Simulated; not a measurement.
# What ScAlB4 (built on the sites of a database entry of ScB2) distorts into

Which phase does ScAlB4 (built on the sites of a database entry of ScB2) fall into along its unstable mode, and how much energy does it gain?

Method: DFT LDA, scalar-relativistic, plane waves, PAW.

The structure was built from a prototype and need not be the compound's stable phase.

## 1. Set-up

It takes space group F-43m (No. 216, cubic). The conventional cell has a = 5.989 Å, b = 5.989 Å, c = 5.989 Å, α = 90.00°, β = 90.00°, γ = 90.00°. Nearest to Sc lie 12 B at 2.52 Å and 4 Al at 2.59 Å. Nearest to Al lie 12 B at 2.46 Å and 4 Sc at 2.59 Å. Nearest to B lie 6 B at 1.80 to 2.43 Å and 3 Al at 2.46 Å and 3 Sc at 2.52 Å. Farther neighbours are not listed.

## 2. The dispersion

The cell comes from relaxations at this level that are not shown. Stability and thermal properties need the whole zone. Linear response on a 4×4×4 q mesh gives force constants as far as a supercell of that size would.

input.yaml

```yaml
crystal:
  lattice:
    - [0.0, 2.9945439792, 2.9945439792]
    - [2.9945439792, 0.0, 2.9945439792]
    - [2.9945439792, 2.9945439792, 0.0]
  atoms:
    - { symbol: Sc, position: [0.25, 0.25, 0.25] }
    - { symbol: Al, position: [0.0, 0.0, 0.0] }
    - { symbol: B, position: [0.6435638331, 0.6435638331, 0.6435638331] }
    - { symbol: B, position: [0.0693085008, 0.6435638331, 0.6435638331] }
    - { symbol: B, position: [0.6435638331, 0.0693085008, 0.6435638331] }
    - { symbol: B, position: [0.6435638331, 0.6435638331, 0.0693085008] }
kpoints:
  mp_grid: { grid: [12, 12, 12] }
hamiltonian:
  xc: lda
scf:
  occupations: { method: methfessel_paxton, width: 0.2 }
output:
  eigenvalues: true
phonons:
  method: dfpt
  qmesh: [4, 4, 4]
  temperatures: { t_max: 1000, t_step: 50 }
  qpath:
    path:
      - [[0.0, 0.0, 0.0], [-0.5, -0.5, 0.0], [-0.375, -0.375, 0.25]]
      - [[-0.375, 0.0, 0.375], [0.0, 0.0, 0.0], [0.0, 0.0, 0.5], [-0.5, -0.25, 0.25], [-0.5, -0.5, 0.0]]
    npoints: 10
```

The run is started by

```sh
$ dft run input.yaml --threads 8 --pin off --max-ram 14336MiB --backend cpu --events-out ev --progress --plain --runs-dir out
```

Numbers of over 12 decimals in the logs are rounded to 6 here.

The program printed:

```text
Warning: phonons: the dynamical matrix that this run interpolates holds no multipole term above the dipole-dipole one, and a site of this crystal is no centre of inversion, so its interpolated transverse optical and acoustic branches and sound speeds can stay off near Gamma, and the density of states and the thermodynamics with them. What a run solves at a wave vector of phonons.qpoints, Gamma apart, where the deck admits one, is free of this, and under fd what a larger phonons.supercell samples
Engine: dft, aarch64-unknown-linux-gnu
Pseudopotentials: kind: paw
Pseudopotential: Sc, paw, valence charge 11, recommended cutoff 420 eV (normal), Sc.paw
Pseudopotential: Al, paw, valence charge 3, recommended cutoff 420 eV (normal), Al.paw
Pseudopotential: B, paw, valence charge 3, recommended cutoff 420 eV (normal), B.paw
Functional definition: SPW92
  exchange = slater_x
  correlation = pw_c
Crystal: 6 atoms, lattice volume = 53.706 Å³
Basis set: ecut = 420 eV, 1067 PW (Γ), exchange–correlation on 60×60×60 points (8 copies of the dense FFT grid, shifted against one another)
Bands: 19, of which v1, the nominal top of the filled ones, is band 13 counted from 1 (12 counted from 0)
Symmetry: 24 space group operations
k-points: 72 of 1728 (time reversal used)
Non-local potential: Sc, projectors of the file, l = 0: 3, l = 1: 2, l = 2: 3, l = 3: 1
Non-local potential: Al, projectors of the file, l = 0: 2, l = 1: 2, l = 2: 1
Non-local potential: B, projectors of the file, l = 0: 2, l = 1: 2, l = 2: 1
PAW form: soft (Blöchl's): semilocal exchange-correlation on the pseudo side does not see the compensation charge
PAW frozen core: Sc, regenerated for the run's functional, and the local potential with it (the file was generated under x = pbe(κ = 0.804, μ = 0.219515), c = pbe(β = 0.066725))
PAW frozen core: Al, regenerated for the run's functional, and the local potential with it (the file was generated under x = pbe(κ = 0.804, μ = 0.219515), c = pbe(β = 0.066725))
PAW frozen core: B, regenerated for the run's functional, and the local potential with it (the file was generated under x = pbe(κ = 0.804, μ = 0.219515), c = pbe(β = 0.066725))
PAW one-centre angular grid: Sc, 590 points (default); XC on 64 Gauss nodes
PAW one-centre angular grid: Al, 110 points (default); XC on 64 Gauss nodes
PAW one-centre angular grid: B, 110 points (default); XC on 64 Gauss nodes
Initial density: superposition of atomic densities (neutral atoms: chi_scale 0, normalization atom), corrected by the library's trained network
Initial wavefunctions: pseudopotential atomic-orbital guess
Functional: x = slater, c = lda
SCF iter   1: F=—  HF=-3198.717395 eV  |F-HF|=—  |Δ(HF+E_count)|=         —  Δρ=9.08e-3  dr2=7.59e-2  ethr=1.77e-3  ⟨swp⟩=5.3  Hψ=6925  notcnv=0
preconditioner: auto → Kerker (q_TF=auto, 2.418 Å⁻¹)  [metal: Δε(μ)=0.031 eV  Ē_g=8.705 eV  σ=0.200 eV  W_gap=0.13  n_scr=14 (ndim 8)  ℏωp=21.5 eV  f_vac=0.000  D(μ)=1.78/eV (n_scr^D=14)]
SCF iter   2: F=—  HF=-3198.699818 eV  |F-HF|=—  |Δ(HF+E_count)|=   1.76e-2  S|Δr|=    0.00e0  Δρ=4.78e-3  dr2=1.97e-2  ethr=2.92e-4  ⟨swp⟩=1.0  Hψ=1944  notcnv=0
SCF iter   3: F=—  HF=-3198.693105 eV  |F-HF|=—  |Δ(HF+E_count)|=   6.71e-3  S|Δr|=    0.00e0  Δρ=1.32e-3  dr2=1.74e-3  ethr=7.57e-5  ⟨swp⟩=2.5  Hψ=1846  notcnv=0
SCF iter   4: F=—  HF=-3198.692485 eV  |F-HF|=—  |Δ(HF+E_count)|=   6.20e-4  S|Δr|=    0.00e0  Δρ=3.40e-4  dr2=4.38e-5  ethr=6.71e-6  ⟨swp⟩=2.0  Hψ=1779  notcnv=0
SCF iter   5: F=—  HF=-3198.692477 eV  |F-HF|=—  |Δ(HF+E_count)|=   8.13e-6  S|Δr|=    0.00e0  Δρ=3.90e-5  dr2=4.32e-7  ethr=1.68e-7  ⟨swp⟩=2.3  Hψ=1895  notcnv=0
SCF iter   6: F=—  HF=-3198.692476 eV  |F-HF|=—  |Δ(HF+E_count)|=   6.79e-7  S|Δr|=    0.00e0  Δρ=3.62e-6  dr2=4.74e-9  ethr=1.66e-9  ⟨swp⟩=1.3  Hψ=1471  notcnv=0
SCF iter   7: F=—  HF=-3198.692476 eV  |F-HF|=—  |Δ(HF+E_count)|=  9.48e-10  S|Δr|=    0.00e0  Δρ=8.01e-7  dr2=4.09e-10  ethr=1.82e-11  ⟨swp⟩=2.1  Hψ=1848  notcnv=0
SCF iter   8: F=—  HF=-3198.692476 eV  |F-HF|=—  |Δ(HF+E_count)|=  7.96e-11  S|Δr|=    0.00e0  Δρ=1.30e-7  dr2=1.11e-11  ethr=1.57e-12  ⟨swp⟩=3.0  Hψ=2347  notcnv=0
SCF iter   9: F=-3198.692476 eV  HF=-3198.692476 eV  |F-HF|=4.55e-13  |Δ(HF+E_count)|=  2.73e-12  S|Δr|=    0.00e0  Δρ=1.69e-8  dr2=1.73e-13  ethr=1.00e-12  ⟨swp⟩=8.6  Hψ=5893  notcnv=0
SCF 1 converged in 9 iterations: F = -3198.692476 eV  dr2 = 1.73e-13
  greatest PAW one-centre occupation: 0.998 electrons in one spin orbital (limit 2), on the Sc atom at site 0 (counted from 0), in its partial waves of l = 0
Initial density: read from a saved state, or passed on in memory by an earlier SCF of this step, an earlier step, the calling program or the single point that the run made first
iter 1 solved again at ethr=9.25e-9 eV; its pass at ethr=3.10e-3 eV (dr2=2.40e-6 eV) is discarded
SCF iter   1: F=—  HF=-3198.692476 eV  |F-HF|=—  |Δ(HF+E_count)|=         —  Δρ=1.01e-7  dr2=7.60e-12  ethr=9.25e-9  ⟨swp⟩=3.0  Hψ=10249  notcnv=0
eigensolver tolerance schedule: the retry pair's looser diagonalisation over-reported the residual by 316439.77 of it (diagonalisation noise at 16.79 of the residual, at the tolerance the schedule requests for it); recorded, not acted on — ethr = c·dr2/N_el stays at c = 1.0e-1
preconditioner: auto → Kerker (q_TF=auto, 2.418 Å⁻¹)  [metal: Δε(μ)=0.026 eV  Ē_g=8.731 eV  σ=0.200 eV  W_gap=0.11  n_scr=14 (ndim 8)  ℏωp=21.5 eV  f_vac=0.000  D(μ)=1.80/eV (n_scr^D=14)]
SCF iter   2: F=-3198.692476 eV  HF=-3198.692476 eV  |F-HF|=9.09e-13  |Δ(HF+E_count)|=   7.41e-8  S|Δr|=    0.00e0  Δρ=3.77e-8  dr2=1.20e-12  ethr=1.00e-12  ⟨swp⟩=6.4  Hψ=5329  notcnv=0
SCF 2 converged in 2 iterations: F = -3198.692476 eV  dr2 = 1.20e-12
phonons: the bands overlap, so this run is a metal and interpolates without the dipole-dipole term. If the crystal is really an insulator or semiconductor, its LO-TO splitting is missing
NSCF: frozen V_eff on 72 k-points
NSCF: frozen V_eff on 476 k-points
DFPT response loops at q = (0, 0, 0) (fractional): preconditioner auto → Kerker (q_TF=auto, 2.418 Å⁻¹) (partly filled bands, converged f_vac=0.000); β = 1.00, the filter's whole step (`scf.mixing.beta` (0.50) is not read by the response loops under this deck's `scf.mixing.preconditioner`; to damp them name `kerker` or `kerker_dos`, under which they read `scf.mixing.beta`, and type it under 1.00, their step now; both keys bind the ground state too); Broyden in place of MSR1
NSCF: frozen V_eff on 3456 k-points
DFPT response loops at q = (0, 0, 0.25) (fractional): mixed as the last ones told, above
NSCF: frozen V_eff on 1736 k-points
DFPT response loops at q = (0, 0, -0.5) (fractional): mixed as the last ones told, above
NSCF: frozen V_eff on 3456 k-points
DFPT response loops at q = (0, 0.25, 0.25) (fractional): mixed as the last ones told, above
NSCF: frozen V_eff on 3456 k-points
DFPT response loops at q = (0, 0.25, -0.5) (fractional): mixed as the last ones told, above
NSCF: frozen V_eff on 3456 k-points
DFPT response loops at q = (0, 0.25, -0.25) (fractional): mixed as the last ones told, above
NSCF: frozen V_eff on 1736 k-points
DFPT response loops at q = (0, -0.5, -0.5) (fractional): mixed as the last ones told, above
NSCF: frozen V_eff on 3456 k-points
DFPT response loops at q = (0.25, -0.5, -0.25) (fractional): mixed as the last ones told, above
SCF converged after 9 iterations
Stability not checked: this state was not tested for a lower state beside it, because cold or Methfessel-Paxton smearing, or corrected tetrahedra, fill the levels in a way that the test cannot read (fill_not_monotonic; see scf.lower_state_search)
Free energy (F): -3198.692476 eV
Harris-Foulkes:  -3198.692476 eV  (|F-HF|=4.55e-13)
Internal energy: -3198.694929 eV  (E = F + TS)
E sigma→0 (E₀):  -3198.693089 eV
Entropy (-TS):   0.002453 eV (0.409 meV/atom)
Fermi energy:    12.222301 eV
--- Per-component energies (eV) ---
  E_band       = -32.166734
  E_kinetic    = 489.713892
  E_local      = -841.804121  (includes V_loc(G=0)·N_el)
  E_nonlocal   = 144.654187
  E_hartree    = 313.296894
  E_xc         = -275.360476
  E_vxc        = -316.704308  (∫ρ·V_xc dr)
  E_paw        = -1644.009712  (= ΣΔE_a)
  E_vpaw       = -134.620151  (= ΣTr[D̂ρ^β])
  E_aug_tail   = -0.000009  (compensation charges beyond the density's cutoff)
  E_ewald      = -1385.729559
  E_core_change = 0.543976  (= ΣΔE_core)
  E_smearing   = 0.002453  (= −TS)
  E_closure    = 0.000000  (closes the sum)
  Σ components = -3198.692476   (vs F -3198.692476, Δ=0.00e0)
--- Band table (eV; the first three rows and the last of 72) ---
  k-point 0: bands = [... 9 lower, 9.2906, 9.2906, 9.4030, 9.4030, 9.4030, 12.4498, 16.8860, 16.8860, ... 2 higher]
  k-point 1: bands = [... 9 lower, 9.0881, 9.0881, 9.7415, 9.7966, 9.7966, 12.7713, 16.4473, 16.7726, ... 2 higher]
  k-point 2: bands = [... 9 lower, 9.0402, 9.0402, 10.3667, 10.3667, 10.4286, 13.6600, 15.6333, 16.4438, ... 2 higher]
  k-point 71: bands = [... 9 lower, 9.6759, 9.8450, 10.5492, 12.0897, 14.1696, 14.5700, 15.6027, 15.6264, ... 2 higher]
--- Phonons (Γ-DFPT): 3 representative perturbations + reference (Σ response iterations 9) ---
  ASR residual: 1.492e-5 → 0.000e0 eV/Å²; symmetrization residual: 9.686e-7 eV/Å²
  ASR residual per site (eV/Å²): 1.49e-5 4.76e-6 1.81e-6 1.81e-6 1.81e-6 1.81e-6
  Γ frequencies (cm⁻¹): 0.00 0.00 0.00 239.11 239.11 239.11 323.32 323.32 323.32 356.90 356.90 413.60 413.60 413.60 454.58 454.58 454.58 660.88
--- Phonons (arbitrary-q DFPT): 8 irreducible q on the 4×4×4 mesh ---
  q = [0.0000, 0.0000, 0.0000] (star 1, of the zone-centre solve; hermiticity 1.07e-7, symmetrization 4.79e-13): -0.00 -0.00 -0.00 239.11 239.11 239.11 323.32 323.32 323.32 356.90 356.90 413.60 413.60 413.60 454.58 454.58 454.58 660.88
  q = [0.0000, 0.0000, 0.2500] (star 8, 5 solved perturbations in 5472 linear systems a pass and spin channel, the states on 1728 of 1728 k-point pairs; hermiticity 8.24e-8, symmetrization 4.90e-14): 34.46 96.68 96.68 204.02 204.02 235.06 286.68 286.68 299.82 377.44 380.76 380.76 434.78 434.78 485.15 490.06 490.06 697.59
  q = [0.0000, 0.0000, -0.5000] (star 4, 5 solved perturbations in 2772 linear systems a pass and spin channel, the states on 868 of 1728 k-point pairs; hermiticity 8.56e-8, symmetrization 9.72e-14): -37.85 153.64 153.64 229.34 229.34 244.03 272.03 338.84 338.84 346.45 358.48 358.48 441.38 441.38 495.64 519.36 519.36 719.18
  q = [0.0000, 0.2500, 0.2500] (star 6, 8 solved perturbations in 6936 linear systems a pass and spin channel, the states on 1728 of 1728 k-point pairs; hermiticity 1.41e-7, symmetrization 1.66e-8): -140.32 -140.32 192.45 192.45 218.79 225.10 240.13 289.55 289.55 352.09 398.32 423.14 423.14 452.68 482.97 512.44 512.44 710.04
  q = [0.0000, 0.2500, -0.5000] (star 24, 11 solved perturbations in 15840 linear systems a pass and spin channel, the states on 1728 of 1728 k-point pairs; hermiticity 1.33e-7, symmetrization 1.02e-13): -233.15 -111.43 67.81 180.14 184.37 254.46 260.44 295.90 327.89 359.73 393.91 401.13 434.09 480.20 501.68 536.97 549.15 733.31
  q = [0.0000, 0.2500, -0.2500] (star 12, 10 solved perturbations in 10824 linear systems a pass and spin channel, the states on 1728 of 1728 k-point pairs; hermiticity 1.09e-7, symmetrization 1.83e-8): -203.22 -49.51 77.80 180.03 210.34 247.33 251.15 303.31 328.75 342.49 379.58 407.34 442.26 459.33 511.34 518.62 544.97 723.05
  q = [0.0000, -0.5000, -0.5000] (star 3, 6 solved perturbations in 2230 linear systems a pass and spin channel, the states on 868 of 1728 k-point pairs; hermiticity 1.69e-7, symmetrization 2.25e-14): -184.60 -184.60 -127.06 177.15 177.15 268.01 268.01 276.97 330.30 367.01 397.23 418.35 418.35 453.84 495.19 557.27 557.27 742.96
  q = [0.2500, -0.5000, -0.2500] (star 6, 6 solved perturbations in 4148 linear systems a pass and spin channel, the states on 1728 of 1728 k-point pairs; hermiticity 1.21e-7, symmetrization 7.48e-14): -322.12 -122.27 121.11 148.12 161.69 236.41 261.63 304.78 319.82 383.59 393.79 410.10 477.66 487.38 523.85 537.95 555.94 744.38
  sum rule: each row above includes the acoustic sum rule's correction from the zone centre's row sums; it moved no ω² by more than (0.30 cm⁻¹)²
  mesh force constants: q→R imaginary residual 1.29e-18; ASR residual 1.492e-5 → 0.000e0 eV/Å²; symmetrization residual 5.329e-15 eV/Å²
  interpolated dispersion: 62 rows × 18 modes
  density of states and harmonic sums: on the 20×20×20 q-mesh, interpolated from the force constants of a 4×4×4 supercell (no non-analytic term)
  largest difference from the sums on the solved wave vectors: F 1.64e-2 eV, S 2.06e-5 and C_V 8.01e-6 eV/K
  zero-point energy: 0.369394 eV/cell   skipped modes (ω ≤ 0): 457, of them read as no rigid motion or as one in doubt: 454 (1.799e0 modes/cell left out, lowest -322.12 cm⁻¹)   left out of the sums: 1.00e-1 of the cell's modes: C_V's classical limit lies that fraction below 3 k_B per atom; for a crystal, a wire or a layer, F and S can be off by more, and a phonons.interpolated_qmesh denser along its periods is the remedy for the sampling
```

Elapsed: 20 min, on 8 threads of Arm Neoverse N1, shared host; peak memory 4.7 GiB; 2.6 h of CPU time.

The column dr2 measures how far the density is from self-consistency, as an energy; F and HF (Harris–Foulkes) agree once it is small.

Numbers from this step:

- volume per atom: 8.951 Å³
- gap on the k-mesh: 0 eV
- sum-rule residual before enforcement: 1.49e-5 eV/Å²
- lowest frequency on the path: -322.1 cm⁻¹
- point group: -43m
- highest frequency on the path or at a solved wavevector: 744.4 cm⁻¹
- highest optical mode at the zone centre (no LO-TO term): 660.9 cm⁻¹
- lowest optical zone-centre mode: 239.1 cm⁻¹
- lowest mode on the q mesh (acoustic modes at Γ apart): -322.1 cm⁻¹

Frequencies (cm⁻¹) solved at each irreducible wavevector; negative means imaginary. Frequencies by wavevector, by row:

```csv
q in reciprocal lattice units,star,mode 1,mode 2,mode 3,mode 4,mode 16,mode 17,mode 18
0 0 0,1,0,0,0,239.1,454.6,454.6,660.9
0 0 0.25,8,34.5,96.7,96.7,204,490.1,490.1,697.6
0 0 -0.5,4,-37.9,153.6,153.6,229.3,519.4,519.4,719.2
0 0.25 0.25,6,-140.3,-140.3,192.4,192.4,512.4,512.4,710
0 0.25 -0.5,24,-233.2,-111.4,67.8,180.1,537,549.1,733.3
0 0.25 -0.25,12,-203.2,-49.5,77.8,180,518.6,545,723
0 -0.5 -0.5,3,-184.6,-184.6,-127.1,177.2,557.3,557.3,743
0.25 -0.5 -0.25,6,-322.1,-122.3,121.1,148.1,538,555.9,744.4
```

Interpolated from a 4×4×4 q mesh. The phonon branches at the labelled points (cm⁻¹):

```csv
point,branch 1,branch 2,branch 3,branch 4,branch 15,branch 16,branch 17,branch 18
Γ,0,0,0,239,455,455,455,661
halfway,-140,-140,192,192,483,512,512,710
X,-185,-185,-127,177,495,557,557,743
halfway,-234,-172,-103,170,492,553,559,743
U,-283,-141,41,175,511,543,560,742
jump to K,-283,-141,41,175,511,543,560,742
halfway,-142,111,114,159,489,501,521,708
Γ,0,0,0,239,455,455,455,661
halfway,34,97,97,204,485,490,490,698
L,-38,154,154,229,496,519,519,719
halfway,-240,-65,127,170,516,527,548,732
W,-322,-122,121,148,524,538,556,744
halfway,-271,-121,-109,158,491,553,556,744
X,-185,-185,-127,177,495,557,557,743
```

Symmetry leaves 8 wavevectors to solve. The lowest mode among them, the acoustic zeros apart, lies at q = (0.25, -0.5, -0.25) and is imaginary, 322.1i cm⁻¹, so the energy falls along it.

## 3. The mode frozen in, largest atomic shift 0 Å

The mode followed lies at q = (0, -0.5, -0.5) with frequency 184.6i cm⁻¹ and is 2-fold degenerate, one of the unstable modes though not the softest. At small amplitude the distorted cell has space group no. 20 by a symmetry search on the positions. The undistorted cell that holds it gives the zero of energy on the same k mesh.

System of this step: ScAlB4 (built on the sites of a database entry of ScB2). It takes space group F-43m (No. 216, cubic). Conventional cell: a = 5.989 Å, b = 5.989 Å, c = 5.989 Å, α = 90.00°, β = 90.00°, γ = 90.00°. Sc has 12 B at 2.52 Å and 4 Al at 2.59 Å nearest. Nearest to Al lie 12 B at 2.46 Å and 4 Sc at 2.59 Å. Nearest to B lie 6 B at 1.80 to 2.43 Å and 3 Al at 2.46 Å and 3 Sc at 2.52 Å. Farther neighbours are not listed.

input.yaml

```yaml
crystal:
  lattice:
    - [0.0, -2.9945439792, -2.9945439792]
    - [0.0, 2.9945439792, -2.9945439792]
    - [5.9890879585, 0.0, 0.0]
  atoms:
    - { symbol: Sc, position: [0.0, 0.5, 0.75] }
    - { symbol: Sc, position: [0.5, 0.0, 0.25] }
    - { symbol: Al, position: [0.5, 0.5, 0.5] }
    - { symbol: Al, position: [0.0, 0.0, 0.0] }
    - { symbol: B, position: [0.2128723338, 0.5, 0.1435638331] }
    - { symbol: B, position: [0.7128723338, 0.0, 0.6435638331] }
    - { symbol: B, position: [0.7871276662, 0.5, 0.1435638331] }
    - { symbol: B, position: [0.2871276662, 0.0, 0.6435638331] }
    - { symbol: B, position: [0.5, 0.7871276662, 0.8564361669] }
    - { symbol: B, position: [0.0, 0.2871276662, 0.3564361669] }
    - { symbol: B, position: [0.5, 0.2128723338, 0.8564361669] }
    - { symbol: B, position: [0.0, 0.7128723338, 0.3564361669] }
kpoints:
  mp_grid: { grid: [8, 8, 6] }
hamiltonian:
  xc: lda
scf:
  occupations: { method: methfessel_paxton, width: 0.2 }
output:
  forces: true
  stress: true
  eigenvalues: true
```

The program printed:

```text
[...]
Crystal: 12 atoms, lattice volume = 107.412 Å³
Basis set: ecut = 420 eV, 2101 PW (Γ)
Bands: 38, of which v1, the nominal top of the filled ones, is band 26 counted from 1 (25 counted from 0)
Symmetry: 16 space group operations
[...]
k-points: 60 of 384 (time reversal used)
[...]
k-point 0: bands = [... 22 lower, 9.4032, 9.4032, 11.4172, 12.2434, 12.4505, 13.8318, 13.8318, 14.7868, ... 8 higher]
  k-point 1: bands = [... 22 lower, 9.7291, 10.0377, 11.1644, 11.9029, 12.8624, 13.5454, 13.5454, 14.8102, ... 8 higher]
  k-point 2: bands = [... 22 lower, 10.5201, 10.6283, 10.7040, 11.3897, 12.6478, 12.6478, 13.9053, 14.9560, ... 8 higher]
  k-point 59: bands = [... 22 lower, 10.5482, 10.5482, 12.0879, 12.0879, 14.1672, 14.1672, 14.5696, 14.5696, ... 8 higher]
[key lines of the parts left out:]
SCF converged after 6 iterations
Free energy (F): -6397.388137 eV
Fermi energy:    12.247570 eV
P = ⅓ Tr σ = -0.0394 GPa (-0.394 kbar)
```

Wall time 5.2 s (8 threads); peak memory 0.56 GiB; 39 s of CPU time.

This step gave:

| Item | Value |
| --- | --- |
| pressure | -0.03939 GPa |
| energy from the undistorted cell | 0 meV/atom |

The run ends at a pressure of -0.04 GPa, with forces up to 0.032 eV/Å.

[end of part 1 of 3]

[Logs are printed without paths, hosts, clocks, repeated set-up lines and the standing remarks that a program may print on its own settings, such as how far it seeks lower states.]

[Hosts, paths, dates, database ids (printed as entryN), source tags and the programs' standing remarks are cut or masked in the printed files.]
